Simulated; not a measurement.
# Simulated STM of V monolayer on Au(111), started antiferromagnetic, part 2 of 4

Wanted: filled- and empty-state images of V monolayer on Au(111), started antiferromagnetic.

Plane-wave DFT, PBE, built-in PAW (the session's first sound run).

So far, work function, upper face (eV): step 2 (relaxing the slab) 4.77.

**3. Band densities for the images**

This step: plane-wave DFT, PBE, built-in PAW; Tersoff-Hamann images.

In the Tersoff-Hamann model the current follows the density of the states between the Fermi level and the bias, at the tip's place. That density is a faint tail, so the mesh is dense, empty bands are added and converged tightly, and narrow windows give the spectrum.

File input.yaml:

```yaml
crystal:
  lattice:
    - [5.7699913345, 0.0, 0.0]
    - [1.4424978336, 2.4984795376, 0.0]
    - [0.0, 0.0, 26.4223563932]
  atoms:
    - { symbol: Au, position: [0.33333333, 0.66666667, 0.3216972731] }
    - { symbol: Au, position: [0.83333333, 0.66666667, 0.3216972731] }
    - { symbol: Au, position: [0.0, 0.0, 0.4108486365] }
    - { symbol: Au, position: [0.5, 0.0, 0.4108486365] }
    - { symbol: Au, position: [0.1656092351, 0.3355664733, 0.5044729392] }
    - { symbol: Au, position: [0.6656092352, 0.3355664731, 0.5044729393] }
    - { symbol: Au, position: [0.3303115901, 0.6730096638, 0.5992103276] }
    - { symbol: Au, position: [0.8303115906, 0.6730096631, 0.599210328] }
    - { symbol: V, position: [-0.0016885422, 0.0049787761, 0.6828728584], spin: 3.0 }
    - { symbol: V, position: [0.4983114535, 0.0049787804, 0.6828728582], spin: -3.0 }
magnetization:
  spin_polarized: true
kpoints:
  mp_grid: { grid: [12, 24, 1] }
hamiltonian:
  xc: pbe
scf:
  occupations: { method: fermi_dirac, width: 0.05 }
  convergence: { dr2_threshold: 1.0e-09 }
  n_extra_bands: 22
efield:
  axis: 3
  dipole_correction: true
  ramp_position: 0.97
  ramp_width: 0.06
output:
  band_densities:
    - { e_range: [-0.1, 0] }
    - { e_range: [-0.5, 0] }
    - { e_range: [-1.0, 0] }
    - { e_range: [0, 0.1] }
    - { e_range: [0, 0.5] }
    - { e_range: [0, 1.0] }
    - { e_range: [-2.0, -1.8] }
    - { e_range: [-1.8, -1.6] }
    - { e_range: [-1.6, -1.4] }
    - { e_range: [-1.4, -1.2] }
    - { e_range: [-1.2, -1.0] }
    - { e_range: [-1.0, -0.8] }
    - { e_range: [-0.8, -0.6] }
    - { e_range: [-0.6, -0.4] }
    - { e_range: [-0.4, -0.2] }
    - { e_range: [-0.2, 0.0] }
    - { e_range: [0.0, 0.2] }
    - { e_range: [0.2, 0.4] }
    - { e_range: [0.4, 0.6] }
    - { e_range: [0.6, 0.8] }
    - { e_range: [0.8, 1.0] }
    - { e_range: [1.0, 1.2] }
    - { e_range: [1.2, 1.4] }
    - { e_range: [1.4, 1.6] }
    - { e_range: [1.6, 1.8] }
    - { e_range: [1.8, 2.0] }
  band_residual_tolerance: 0.0001
  dos: { projected: true, e_range: [-5, 4] }
  write_potential: true
  write_density: true
  volumetric_format: npy
```

On the command line:

```bash
$ dft run input.yaml --threads 8 --pin off --max-ram 12288MiB --backend cpu --events-out ev --progress --plain --runs-dir out
```

Numbers of over 12 decimals in the logs are rounded to 6 here.

The log of the run:

```text
[...]
Crystal: 10 atoms, lattice volume = 380.910 Å³
Basis set: ecut = 420 eV, 7461 PW (Γ)
Bands: 111, of which v1, the nominal top of the filled ones, is band 89 counted from 1 (88 counted from 0)
Symmetry: 1 space group operations
k-points: 146 of 288 (time reversal used)
[...]
Starting moments: Σ|m| = 6 μB on 2 of 10 sites
[...]
SCF iter   1: F=—  HF=-111020.913024 eV  |F-HF|=—  |Δ(HF+E_count)|=         —  Δρ=4.19e-2 (↑4.19e-2 ↓4.19e-2)  dr2=1.08e2  dr2_m=2.91e0  M=0.000 μB ∫|m|=3.339 μB  β_m=0.30  ethr=3.10e-3  p=-0.000 e·Å  D=-3.25e-7 V/Å  ΔV_dip=0.00 eV  dr2_dipole=4.12e1  V_vac-E_F(+/−)=4.93/4.93 eV  ⟨swp⟩=6.4  Hψ=126542  notcnv=0  defer=1078
[...]
SCF iter  17: F=-111015.946964 eV  HF=-111015.946964 eV  |F-HF|=5.53e-10  |Δ(HF+E_count)|=  2.04e-10  Δρ=1.78e-7 (↑1.75e-7 ↓1.78e-7)  dr2=5.71e-10  dr2_m=6.43e-11  M=0.000 μB ∫|m|=4.911 μB  ethr=1.00e-12  p=0.025 e·Å  D=1.18e-2 V/Å  ΔV_dip=-0.31 eV  dr2_dipole=1.15e-10  V_vac-E_F(+/−)=4.83/5.14 eV  ⟨swp⟩=17.5  Hψ=156456  notcnv=0
SCF 1 converged in 17 iterations: F = -111015.946964 eV  dr2 = 5.71e-10
[...]
SCF iter   1: F=—  HF=-111015.946964 eV  |F-HF|=—  |Δ(HF+E_count)|=         —  Δρ=1.77e-7 (↑1.75e-7 ↓1.77e-7)  dr2=5.68e-10  dr2_m=6.45e-11  M=0.000 μB ∫|m|=4.911 μB  ethr=1.00e-12  p=0.025 e·Å  D=1.18e-2 V/Å  ΔV_dip=-0.31 eV  dr2_dipole=1.13e-10  V_vac-E_F(+/−)=4.83/5.14 eV  ⟨swp⟩=1.0  Hψ=123290  notcnv=0
efield: sawtooth ramp at fractional position 0.9700 (kept from the solve that this one continues, or follows in the run), width 0.0600; the density the first Hamiltonian is built on has a dipole p = 0.025 e·Å; the dipole correction subtracts the counter field D = 1.18e-2 V/Å, which shifts the + side's vacuum level by -0.31 eV against the − side's; the planar-averaged density in the ramp window peaks in size at 7.0e-6 e/Å³
[...]
SCF iter   2: F=—  HF=-111015.946964 eV  |F-HF|=—  |Δ(HF+E_count)|=   5.70e-8  Δρ=4.59e-6 (↑4.54e-6 ↓4.59e-6)  dr2=4.16e-6  dr2_m=2.27e-8  M=-0.000 μB ∫|m|=4.911 μB  β_m=0.30  ethr=1.00e-12  p=0.025 e·Å  D=1.18e-2 V/Å  ΔV_dip=-0.31 eV  dr2_dipole=2.39e-6  V_vac-E_F(+/−)=4.83/5.14 eV  ⟨swp⟩=5.0  Hψ=73231  notcnv=0
[...]
SCF iter   7: F=-111015.946964 eV  HF=-111015.946964 eV  |F-HF|=2.33e-10  |Δ(HF+E_count)|=  4.37e-10  Δρ=1.14e-7 (↑1.14e-7 ↓1.13e-7)  dr2=2.30e-10  dr2_m=2.12e-11  M=-0.000 μB ∫|m|=4.911 μB  ethr=1.00e-12  p=0.025 e·Å  D=1.18e-2 V/Å  ΔV_dip=-0.31 eV  dr2_dipole=1.08e-11  V_vac-E_F(+/−)=4.83/5.14 eV  ⟨swp⟩=1.9  Hψ=83814  notcnv=0
SCF 2 converged in 7 iterations: F = -111015.946964 eV  dr2 = 2.30e-10
[...]
WARN: the run takes no state from an SCF towards the filling of the open d shells in which the orbitals that avoid the neighbouring atoms hold both spins ahead of the others, with the run's symmetry operations kept: the memory left no room for the minimisation of its SCF, so that no field was tried
solved again in the potential of the output density, not every published eigenvalue holds within its bar: in spin ↑, 2003 eigenvalues moved, the lowest at band 8; the one that moved furthest (k=12, band 38), published at -30.941 eV, moved by -0.00020 eV, against a bar of 0.00013 eV; in spin ↓, 2003 eigenvalues moved, the lowest at band 8; the one that moved furthest (k=12, band 38), published at -30.941 eV, moved by  [...]
[...]
SCF converged after 17 iterations
Magnetization: 0.0000 μB (89.0000 up, 89.0000 down)
Absolute magnetization: 4.9218 μB (∫|ρ↑−ρ↓|, with the PAW one-centre terms)
[...]
Per-site moments (μB) at R_I (Å): [(-0.00347215, 1.190061), (0.00347215, 1.190061), (-0.00408822, 1.190061), (0.00408822, 1.190061), (0.00566793, 1.190061), (-0.00566793, 1.190061), (-0.00717839, 1.140086), (0.0071784, 1.140086), (2.033942, 1.140086), (-2.033942, 1.140086)]
Free energy (F): -111015.946964 eV
[...]
Internal energy: -111015.889301 eV  (E = F + TS)
E sigma→0 (E₀):  -111015.918133 eV
Entropy (-TS):   -0.057663 eV (-5.766 meV/atom)
Fermi energy:    5.827308 eV
Dipole field:    D = 0.011837 V/Å  (p = 0.024917 e·Å, saw-weighted, corrected)
Work function:   Φ+ = 4.8317 eV   Φ− = 5.1444 eV
[...]
--- Band table (eV; the first three rows and the last of 292) ---
  k-point 0 ↑: bands = [... 85 lower, 4.5149, 4.8947, 5.3216, 5.7183, 5.8915, 6.0849, 6.3716, 6.5073, ... 18 higher]
  k-point 1 ↑: bands = [... 85 lower, 4.5770, 4.9469, 5.3799, 5.7667, 5.9092, 6.0643, 6.2651, 6.5368, ... 18 higher]
  k-point 2 ↑: bands = [... 85 lower, 4.7186, 5.0177, 5.4809, 5.7686, 5.9774, 6.0550, 6.1933, 6.5735, ... 18 higher]
  k-point 145 ↓: bands = [... 85 lower, 5.7738, 5.8690, 5.9107, 6.0694, 6.3125, 6.5193, 6.8555, 7.5510, ... 18 higher]
--- Band densities, each state counted as filled ---
  window                                       electrons  max residual (eV)  cut levels
  e_range: [-0.1, 0]                 0.364583 + 0.364583             2.2e-6           0
  e_range: [-0.5, 0]                 2.003472 + 2.003472             2.6e-6           0
  e_range: [-1, 0]                   3.791667 + 3.791667             2.6e-6           0
  e_range: [0, 0.1]                  0.329861 + 0.329861             3.5e-6           0
  e_range: [0, 0.5]                  1.649306 + 1.649306             9.8e-6           0
  e_range: [0, 1]                    3.298611 + 3.298611             3.2e-5           0
  e_range: [-2, -1.8]                1.295139 + 1.295139             1.6e-6           0
  e_range: [-1.8, -1.6]              0.840278 + 0.840278             1.6e-6           0
  e_range: [-1.6, -1.4]              0.569444 + 0.569444             1.3e-6           0
  e_range: [-1.4, -1.2]              0.711806 + 0.711806             1.2e-6           0
  e_range: [-1.2, -1]                0.722222 + 0.722222             1.3e-6           0
  e_range: [-1, -0.8]                0.590278 + 0.590278             9.7e-7           0
  e_range: [-0.8, -0.6]              0.875000 + 0.875000             9.6e-7           0
  e_range: [-0.6, -0.4]              0.628472 + 0.628472             1.4e-6           0
  e_range: [-0.4, -0.2]              0.732639 + 0.732639             2.6e-6           0
  e_range: [-0.2, 0]                 0.965278 + 0.965278             2.5e-6           0
  e_range: [0, 0.2]                  0.524306 + 0.524306             9.8e-6           0
  e_range: [0.2, 0.4]                0.829861 + 0.829861             8.4e-6           0
  e_range: [0.4, 0.6]                0.527778 + 0.527778             3.2e-5           0
  e_range: [0.6, 0.8]                0.743056 + 0.743056             2.9e-5           0
  e_range: [0.8, 1]                  0.673611 + 0.673611             3.1e-5           0
  e_range: [1, 1.2]                  0.493056 + 0.493056             3.1e-5           0
  e_range: [1.2, 1.4]                0.531250 + 0.531250             2.6e-5           0
  e_range: [1.4, 1.6]                0.569444 + 0.569444             1.4e-5           0
  e_range: [1.6, 1.8]                0.715278 + 0.715278             1.3e-5           0
  e_range: [1.8, 2]                  0.805556 + 0.805556             1.3e-5           0
```

Elapsed: 11 min, on 8 threads of Arm Neoverse V2, shared host; peak memory 11 GiB.

The column dr2 measures how far the density is from self-consistency, as an energy; F and HF (Harris–Foulkes) agree once it is small.

Numbers from this step:

```yaml
energy_at_zero_smearing: -111015.9181 eV
work_function_upper_face: 4.832 eV
work_function_lower_face: 5.144 eV
dipole_along_the_normal: 0.02492 e·Å
decay_constant_at_minus_0p1_v: 1.172 Å⁻¹
decay_constant_at_minus_0p5_v: 1.144 Å⁻¹
decay_constant_at_minus_1_v: 1.160 Å⁻¹
decay_constant_at_plus_0p1_v: 1.088 Å⁻¹
decay_constant_at_plus_0p5_v: 1.125 Å⁻¹
decay_constant_at_plus_1_v: 1.098 Å⁻¹
step_between_the_vacuum_levels: -0.3128 eV
```

Tip height over the top atom over a1 and a2. Constant current at the density 2.572e-04 e/Å^3, sample bias +1 V.

Ten even steps from '_' (3.481 Å) to '@' (3.514 Å):
```
%%%%##********##%%%%%%%%##********##%%%%
%%%%####**********##%%%%####**********##
########**++++++++**########**++++++++**
****####**++======++****####**++======++
==++******++==------==++******++==------
--==******++==::::::--==******++==::::::
..--++****++==::......--++****++==::....
__::==++****==::..____::==++****==::..__
__..--++****++--..____..--++****++--..__
____::==******==::______::==******==::__
____::==**##**++--..____::==**##**++--..
____::==**####**==::____::==**####**==::
::..::==**##%%##**--::..::==**##%%##**--
--::::==**%%%%%%##++--::::==**%%%%%%##++
==----==**%%@@@@%%**==----==**%%@@@@%%**
**======**##@@@@@@##**======**##@@@@@@##
##**++++**##@@@@@@%%##**++++**##@@@@@@%%
%%****++**##%%@@@@@@%%****++**##%%@@@@@@
%%##******##%%@@@@@@%%##******##%%@@@@@@
%%%%##******##%%@@@@%%%%##******##%%@@@@
```
Columns: a1 from 0 to 0.95; rows upwards: a2 from 0 to 0.95.

Tip height over the top atom over a1 and a2. Constant current at the density 3.369e-05 e/Å^3, sample bias -0.1 V, tip polarisation 0.4 along the up spin.

Ten even steps from '_' (3.42 Å) to '@' (3.57 Å):
```
@@@@@@%%##**==::..______..::--==**##%%@@
@@@@@@%%##**==::..______..::--==**##%%@@
@@@@@@%%##**==::..______..::--==**##%%@@
@@@@@@%%##**==--..______..::--==**##%%@@
@@@@@@%%##**==--..______..::--==++##%%%%
@@@@@@%%##**==--..______..::--==++##%%%%
@@@@@@%%##**==--..______..::--==++##%%%%
@@@@%%%%##**==--..________::--==**##%%%%
%%%%%%%%##**==--..________::--==**##%%%%
%%%%%%##**++==--..________::--==**##%%%%
%%%%%%##**++==::..________::--==**##%%%%
@@%%%%##**++==::..________::--==**##%%%%
@@%%%%##**++==::..________::--==**##%%%%
@@@@%%##**++--::..________::--==**##%%@@
@@@@%%##**++--::..________::--==**##%%@@
@@@@%%##**++--::..________::--==**##%%@@
@@@@@@%%**++--::..______..::--==**##%%@@
@@@@@@%%##++--::..______..::--==**##%%@@
@@@@@@%%##++==::..______..::--==**##%%@@
@@@@@@%%##++==::..______..::--==**##%%@@
```
Columns: a1 from 0 to 0.95; rows upwards: a2 from 0 to 0.95.

Tip height over the top atom over a1 and a2. Constant current at the density 3.504e-04 e/Å^3, sample bias -0.5 V, tip polarisation 0.4 along the up spin.

Ten even steps from '_' (3.42 Å) to '@' (3.58 Å):
```
@@@@@@%%##++==::..________..::==++##%%@@
@@@@@@%%##++==::..________..::==++##%%@@
@@@@@@%%##++==::..________..::==++##%%@@
@@@@@@%%##++==::..________..::==++##%%@@
@@@@@@%%##++==::..________..::==++##%%@@
@@@@@@%%##++==::..________..::==++##%%@@
@@@@@@%%##++==::..________..::==++##%%@@
@@@@@@%%##++==::..________..::==++##%%@@
@@@@@@%%##++==::..________..::==++##%%@@
@@@@@@%%##++==::..________..::==++##%%@@
@@@@@@%%##++==::..________..::==++##%%@@
@@@@@@%%##++==::..________..::==++##%%@@
@@@@@@%%**++==::..________..::==++##%%@@
@@@@@@%%**++--::..________..::==++##%%@@
@@@@@@%%**++--::..________..::==++##%%@@
@@@@@@%%##++--::..________..::==++##%%@@
@@@@@@%%##++--::..________..::==++##%%@@
@@@@@@%%##++==::..________..::==++##%%@@
@@@@@@%%##++==::..________..::==++##%%@@
@@@@@@%%##++==::..________..::==++##%%@@
```
Columns: a1 from 0 to 0.95; rows upwards: a2 from 0 to 0.95.

Tip height over the top atom over a1 and a2. Constant current at the density 3.990e-04 e/Å^3, sample bias -1 V, tip polarisation 0.4 along the up spin.

Ten even steps from '0' (3.41 Å) to '9' (3.57 Å):
```
99987643100012356789
99987643100012356789
99987643100012356789
99987643100012356789
99987643210012356789
99987643210012356789
99987643210012356789
99987643210012356789
99987643210012356789
99987643210012356789
99987643210012356789
99987643110012356789
99987643110012356789
99987643100012346789
99987642100012346789
99987642100012356789
99987642100012356789
99987642100012356789
99987642100012356789
99987643100012356789
```
Columns: a1 from 0 to 0.95; rows upwards: a2 from 0 to 0.95.

Density over a1 and a2. Constant height 3.5 Å over the top atom, sample bias -1 V.

Ten even steps from '_' (3.93 × 1e-4 e/Å³) to '@' (4.04 × 1e-4 e/Å³):
```
__..--++****++--::____..--++****++--::__
....--==****++==--::....--==****++==--::
::::--==******++==--::::--==******++==--
==--====****##****++==--====****##****++
++====++****######**++====++****######**
****++++****##%%%%##****++++****##%%%%##
%%##********##%%%%%%%%##********##%%%%%%
@@%%##******##%%%%@@@@%%##******##%%%%@@
@@@@%%##******##%%@@@@@@%%##******##%%@@
@@@@%%##**++++**%%@@@@@@%%##**++++**%%@@
@@@@@@##**++++++##%%@@@@@@##**++++++##%%
@@@@@@%%**======++##@@@@@@%%**======++##
%%@@@@%%**==----==**%%@@@@%%**==----==**
**%%%%%%**==--::--==**%%%%%%**==--::--==
++##%%##**==::..::--++##%%##**==::..::--
==++####**==::....::==++####**==::....::
::==******==::..____::==******==::..____
..--++****++--..____..--++****++--..____
__::==++**++--..______::==++**++--..____
__..--++**++==::..____..--++**++==::..__
```
Columns: a1 from 0 to 0.95; rows upwards: a2 from 0 to 0.95.

Local density of states 4 A over the top atom against energy, zero at the Fermi level; values in e/(Å³ eV):

| energy (eV) | mean over the cell | over the first top atom | over the second top atom | over V (atom 9) | over Au (atom 7) |
| --- | --- | --- | --- | --- | --- |
| -1.90 | 7.1e-6 | 6.8e-6 | 6.8e-6 | 6.8e-6 | 7.1e-6 |
| -1.70 | 1.1e-5 | 1.1e-5 | 1.1e-5 | 1.1e-5 | 1.1e-5 |
| -1.50 | 1.7e-5 | 1.6e-5 | 1.6e-5 | 1.6e-5 | 1.7e-5 |
| -1.30 | 2.4e-5 | 2.2e-5 | 2.2e-5 | 2.2e-5 | 2.4e-5 |
| -1.10 | 3.1e-5 | 2.7e-5 | 2.7e-5 | 2.7e-5 | 3.2e-5 |
| -0.90 | 2.0e-5 | 1.7e-5 | 1.7e-5 | 1.7e-5 | 2.2e-5 |
| -0.70 | 3.0e-5 | 2.6e-5 | 2.6e-5 | 2.6e-5 | 3.2e-5 |
| -0.50 | 5.1e-5 | 4.8e-5 | 4.8e-5 | 4.8e-5 | 5.2e-5 |
| -0.30 | 1.7e-4 | 1.7e-4 | 1.7e-4 | 1.7e-4 | 1.7e-4 |
| -0.10 | 3.6e-4 | 3.7e-4 | 3.7e-4 | 3.7e-4 | 3.6e-4 |
| -0.05 | 1.1e-4 | 1.0e-4 | 1.0e-4 | 1.0e-4 | 1.1e-4 |
| 0.05 | 1.1e-4 | 1.1e-4 | 1.1e-4 | 1.1e-4 | 1.1e-4 |
| 0.10 | 9.0e-5 | 9.0e-5 | 9.0e-5 | 9.0e-5 | 8.9e-5 |
| 0.30 | 7.3e-5 | 7.4e-5 | 7.4e-5 | 7.4e-5 | 7.1e-5 |
| 0.50 | 6.2e-5 | 6.4e-5 | 6.4e-5 | 6.4e-5 | 6.1e-5 |
| 0.70 | 9.8e-5 | 9.9e-5 | 9.9e-5 | 9.9e-5 | 9.8e-5 |
| 0.90 | 1.1e-4 | 1.1e-4 | 1.1e-4 | 1.1e-4 | 1.1e-4 |
| 1.10 | 9.2e-5 | 9.2e-5 | 9.2e-5 | 9.2e-5 | 9.2e-5 |
| 1.30 | 1.1e-4 | 1.1e-4 | 1.1e-4 | 1.1e-4 | 1.1e-4 |
| 1.50 | 1.1e-4 | 1.1e-4 | 1.1e-4 | 1.1e-4 | 1.1e-4 |
| 1.70 | 8.4e-5 | 8.7e-5 | 8.7e-5 | 8.7e-5 | 8.2e-5 |
| 1.90 | 1.8e-4 | 1.9e-4 | 1.9e-4 | 1.9e-4 | 1.8e-4 |

[end of part 2 of 4]

[Logs are printed without paths, hosts, clocks, repeated set-up lines and the standing remarks that a program may print on its own settings, such as how far it seeks lower states.]

[Hosts, paths, dates, database ids (printed as entryN), source tags and the programs' standing remarks are cut or masked in the printed files.]
